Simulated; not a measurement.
# From the built cell to a ladder of functionals: graphene/graphane periodic stack

The script relaxes the structure on one functional and then asks how far other functionals disagree on that geometry.

Calculated with an electronic-structure code; Kohn-Sham DFT, PBEsol, PAW set soft_1, plane waves; other functionals as single points.

### 1. The starting structure

The cell holds 74 atoms: 50 C and 24 H. Cell: a = 8.834 Å, b = 8.834 Å, c = 8.340 Å, α = 90.0°, β = 90.0°, γ = 120.0°. 13 cells of graphene (a = 2.46 A, strained -0.40 %) and 12 cells of graphane (a = 2.54 A, +0.40 %) on one hexagonal cell, twist 16.10 deg; facing planes 2.82, 2.84 A apart; periodic along z; displaced by a Gaussian of 0.01 A. Regions: layer 1, 26 atoms (26 C); layer 2, 48 atoms (24 C and 24 H). The structure's axis is c.

### 2. Running it

ASE makes the structure inside the script; the seeds are typed, so the same atoms come back each time. The 3×3×2 mesh puts more points along the shorter directions, so that along the periodic directions points times cell width come to 16.6 Å or more. A smearing of 0.05 eV is typed, for levels that come near the Fermi level; it changes nothing where a wide gap is open. The PAW files are read from a folder beside the script (unnamed code's set soft_1), and the density starts from superposed atoms. These files were made with PBE and serve the other functionals as an approximation. No cutoff is typed, so the potentials' recommended one is used (420 eV). Relaxations have a force tolerance of 0.05 eV/Å and at most 107 steps, at fixed cell. Other functionals then run as single points, where residual forces and pressure hint at how far their own minimum lies, scaled by the stiffness.

The input, relax_and_compare.py:

```python
import time
import warnings
import numpy as np
from ase import Atoms
from ase.build import make_supercell
from ase.neighborlist import neighbor_list
import dft as az

warnings.simplefilter("ignore", az.DeckWarning)
u1 = Atoms(['C', 'C'], cell=[2.46, 2.46, 1, 90, 90, 120], pbc=True,
          scaled_positions=[[1/3, 2/3, 0], [2/3, 1/3, 0]])  # z in A
u2 = Atoms(['C', 'C', 'H', 'H'], cell=[2.54, 2.54, 1, 90, 90, 120], pbc=True,
          scaled_positions=[[1/3, 2/3, 0.23], [2/3, 1/3, -0.23], [1/3, 2/3, 1.34], [2/3, 1/3, -1.34]])  # z in A
cell = [8.8342, 8.8342, 120]  # common in-plane cell: a, b, gamma
layers = [(u1, [[4, 3], [-3, 1]], [0, 0], 1),
          (u2, [[4, 2], [-2, 2]], [0.934, 0.254], 1)]
gaps = [2.82, 2.84]
atoms, top = Atoms(), 0.0
for k, (u, M, shift, flip) in enumerate(layers):
    s = make_supercell(u, [M[0] + [0], M[1] + [0], [0, 0, 1]], wrap=False)
    z = flip * s.positions[:, 2]; f = s.get_scaled_positions(wrap=False)
    s.set_cell([cell[0], cell[1], 1, 90, 90, cell[2]]); s.set_scaled_positions(np.c_[f[:, :2] + shift, z - z.min() + top]); s.set_tags(k)
    top = s.positions[:, 2].max() + gaps[k]; atoms += s
atoms.set_cell([cell[0], cell[1], top, 90, 90, cell[2]]); atoms.pbc = True
atoms.rattle(0.01, seed=30217)
atoms.wrap()
bond_cut = {('C', 'C'): 1.85, ('C', 'H'): 1.34}  # longest bond (A)
print(f"{len(atoms)} atoms ({atoms.get_chemical_formula()}), volume {atoms.get_volume():.1f} A^3")

def setup(atoms):
    return (
        az.Crystal.from_ase(atoms)
        .calculation()
        .functional("pbesol")
        .pseudopotentials("paw", paw={"folder": "./paw"}, xc_functional="pbe")
        .kpoints(3, 3, 2)
        .occupations("fermi_dirac", width=0.05)
    )

def relaxed(atoms):
    steps = []
    calc = setup(atoms).relax(force_tolerance=0.05, max_steps=107).forces()
    keep = lambda event: steps.append(event["data"]) if event["event"] == "relax_step" and event["data"].get("accepted", True) else None
    try:
        az.Session.from_yaml(calc.to_yaml()).plan(threads=4).execute(on_event=keep)
    except az.NonConvergedError as error:
        print("relaxation stopped at the step limit:", str(error).split(". ")[0])
    final = atoms.copy()
    final.set_cell(steps[-1].get("cell_ang", atoms.cell))
    final.positions = steps[-1]["positions_ang"]
    print(f"{len(steps)} steps, energy change {steps[-1]['lagrangian_ev'] - steps[0]['lagrangian_ev']:+.3f} eV, largest force component {steps[-1]['allowed_force_max_ev_ang']:.3f} eV/A", flush=True)
    return final

def gap_of(report):
    e = np.concatenate(report["eigenvalues_ev"]); f = np.concatenate(report["occupations"])
    f = f / f.max()  # a half-filled level counts on both sides, so the gap is then zero
    return e[f > 0.3].max(), e[f < 0.7].min()

free = atoms.copy()
free.set_constraint()
before = setup(free).forces().band_table().stress().run(threads=4).report
start = time.time()
final = relaxed(atoms)
final.set_constraint()
print(f"relaxation took {time.time() - start:.0f} s; cell now", final.cell.cellpar().round(3))
after = setup(final).forces().band_table().stress().run(threads=4).report
print("              F (eV/atom)  largest force  gap (eV)  P (GPa)")
for name, r in (("as built", before), ("relaxed", after)):
    homo, lumo = gap_of(r)
    print(f"{name:12s} {r['free_energy_ev'] / len(atoms):12.5f} {np.linalg.norm(r['forces_ev_ang'], axis=1).max():14.3f} {max(lumo - homo, 0):9.3f} {np.trace(r['stress_gpa']) / 3:8.2f}")

def bonds(a):
    i, j, d = neighbor_list("ijd", a, bond_cut)
    pair = np.array(["-".join(sorted(p)) for p in zip(np.array(a.symbols)[i], np.array(a.symbols)[j])])
    return {str(p): (int((pair == p).sum() // 2), round(float(d[pair == p].mean()), 3), round(float(d[pair == p].std()), 3)) for p in sorted(set(pair))}

print("bonds as built (count, mean, spread):", bonds(atoms))
print("bonds relaxed:                       ", bonds(final))
print("other functionals on the relaxed geometry")
print("    functional  rms force (eV/A)  gap (eV)  P (GPa)  time (s)")
for xc, vdw in [("pbe", "d4"), ("revpbe", "d3bj"), ("lda", None)]:
    start = time.time()
    try:
        r = setup(final).functional(xc, dispersion=vdw or 'none').forces().band_table().stress().run(threads=4).report
    except az.DftError as error:
        print(xc, 'failed:', str(error)[:110])
        continue
    homo, lumo = gap_of(r)
    print(f"{xc + ('+' + vdw if vdw else ''):>14s} {np.sqrt(np.mean(np.square(r['forces_ev_ang']))):17.3f} {max(lumo - homo, 0):9.3f} {np.trace(r['stress_gpa']) / 3:8.2f} {time.time() - start:9.1f}", flush=True)
```

The run is started by

```console
> python relax_and_compare.py
```

What it wrote:

```text
74 atoms (C50H24), volume 563.7 A^3
4 steps, energy change -0.372 eV, largest force component 0.029 eV/A
relaxation took 65 s; cell now [  8.834   8.834   8.34   90.     90.    120.   ]
              F (eV/atom)  largest force  gap (eV)  P (GPa)
as built       -171.83392          2.140     0.000    -0.63
relaxed        -171.83894          0.029     0.000    -0.91
bonds as built (count, mean, spread): {'C-C': (75, 1.477, 0.066), 'C-H': (24, 1.106, 0.012)}
bonds relaxed:                        {'C-C': (75, 1.475, 0.063), 'C-H': (24, 1.115, 0.0)}
other functionals on the relaxed geometry
    functional  rms force (eV/A)  gap (eV)  P (GPa)  time (s)
        pbe+d4             0.114     0.000    -0.54      35.9
   revpbe+d3bj             0.169     0.000     0.95      37.4
           lda             0.080     0.000    -5.01      33.5
```

Wall time 4 min (4 threads of AMD EPYC 7B13 (Zen 3), shared host); peak memory 2.6 GiB.

### 3. Looking at the results

The atoms that moved most (Å):

```
atom      dx      dy      dz  length
 C64   0.005   0.006   0.036   0.036
  C4  -0.019   0.006  -0.021   0.029
 H42   0.010   0.023   0.010   0.027
 C28   0.006  -0.008   0.024   0.026
 H57  -0.006  -0.020  -0.016   0.026
 C27   0.005   0.008  -0.023   0.025
 C12   0.015  -0.001  -0.019   0.025
 C63  -0.018  -0.005  -0.016   0.025
```

These labels count atoms from 1, where the script counts from 0.

### 4. Results

```yaml
energy_gained_by_relaxing: 5.02 meV/atom
largest_force: 2.1 → 0.029 eV/Å
pressure: -0.63 → -0.91 GPa
residual_force_on_the_relaxed_geometry: 0.080 eV/Å (LDA) to 0.17 eV/Å (revpbe+D3(BJ))
pressure_under_the_other_functionals: -5.0 GPa (LDA) to 1.0 GPa (revpbe+D3(BJ)), against -0.9 GPa for the relaxing one
```

What this shows: Relaxing lowers the energy by 5.02 meV/atom over 4 accepted steps, the start counted, which includes undoing the random displacements of the start. Mean bond lengths within the typed cutoffs (spread in brackets): C-C 1.477 (0.066) → 1.475 (0.063) Å; C-H 1.106 (0.012) → 1.115 (0.000) Å. On that geometry revpbe+D3(BJ) leaves the largest residual forces, 0.17 eV/Å r.m.s. against 0.010 for the functional that relaxed it. Up to 6 levels (over all k-points) are partly filled under the smearing. The run has no spin polarisation; where these levels come from dangling bonds, polar faces, dopants or defects, spin or a reconstruction can open a gap, and a semilocal functional can also close a narrow gap by itself. The files' partial waves and projectors were made with PBE, which enters the differences between functionals.

[Logs are printed without paths, hosts, clocks, repeated set-up lines and the standing remarks that a program may print on its own settings, such as how far it seeks lower states.]

[Hosts, paths, dates, database ids (printed as entryN), source tags and the programs' standing remarks are cut or masked in the printed files.]

[Scripts of this kind were picked in part by their result: those with far moves, changed bonds, near-zero gaps or large misses at database cells are mostly left out.]
